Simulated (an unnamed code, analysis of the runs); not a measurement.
# (CH2)6 chain with amine ends, between Au electrodes: current against bias, fitted and tested on a withheld row

System: (CH2)6 chain with amine ends, between Au electrodes, 47 Au, 2 N, 6 C and 16 H in the cell. Electrodes: Au; the apex atoms were set 10.624 Å apart; the free molecule is NCCCCCCN. Cell as run: a = 8.825, b = 8.825, c = 24.699 Å, angles 90.0, 90.0, 60.0°, 71 atoms. From the study “(CH2)6 chain with amine ends, between Au (111) faces with adatoms”.

Method: DFT PBE, plane waves, PAW; relaxation of a junction, electrodes held but for their tips; Landauer integrals over the computed T(E), interpolated linearly between its energies (unnamed code). Semilocal functionals put a molecule's frontier levels too near the Fermi level, so conductances off resonance usually come out too high. The mesh of 4 × 4 points across the current is coarse: where the lead's channel count steps, T(E) can show bumps that belong to the mesh. The free region is short: held atoms still bear up to 0.5 eV/Å after a relaxation. Spin-orbit coupling is left out, which matters for the bands of heavy atoms. A cell with an odd number of electrons ran without spin; a level of the scatterer near the Fermi level could split if spin were allowed. The cutoff lies under the value recommended for these files.

Current from the zero-bias T(E). The two levels move by half the bias each and T(E) is held rigid.

Results; the value marked ? is withheld:

| bias (V) | current (μA) |
| --- | --- |
| 0 | 0.000000 |
| 0.1 | 0.000185 |
| 0.2 | 0.000372 |
| 0.3 | ? |
| 0.4 | 0.000767 |
| 0.5 | 0.000972 |
| 0.6 | 0.001170 |
| 0.7 | 0.001350 |
| 0.8 | 0.001520 |

Fit the rows given and predict the current at bias = 0.3 V.

**Law.** With a transmission fixed at zero bias and a window split evenly, the current is odd in the bias: the first term is the conductance and the next ones follow the change of the transmission across the window. In symbols, I = c1 V + c3 V³ + c5 V⁵, with current in μA.

**Fit.** Least squares on 7 rows gives c1 = 0.00185709, c3 = 4.8485e-4 and c5 = -6.5887e-4.

| bias (V) | computed | fit | computed − fit |
| --- | --- | --- | --- |
| 0.1 | 0.000185 | 0.0001862 | -0.0000012 |
| 0.2 | 0.000372 | 0.0003751 | -0.0000031 |
| 0.4 | 0.000767 | 0.0007671 | -0.0000001 |
| 0.5 | 0.000972 | 0.0009686 | 0.0000034 |
| 0.6 | 0.001170 | 0.0011677 | 0.0000023 |
| 0.7 | 0.001350 | 0.0013555 | -0.0000055 |
| 0.8 | 0.001520 | 0.0015180 | 0.0000020 |

In this fit the linear term is a conductance of 2.4e-5 G₀ (G₀ = 77.48 μS).

**Prediction.** At bias = 0.3 V the law predicts 0.0005686 μA. The computed value is 0.000565 μA, 0.0000036 below the prediction (0.6 % of it). The row lies between fitted rows, so this is an interpolation. The miss is about equal to the rms residual of the fit, 0.0000030.

The run (unnamed code, SCF, transmission and DOS, PBE, H16Au47C6N2, 71 atoms, k-mesh 4×4×1, cutoff 420 eV) took 63 min on 16 threads of Arm Neoverse V2, shared host.

[Hosts, paths, dates, database ids (printed as entryN), source tags and the programs' standing remarks are cut or masked in the printed files.]
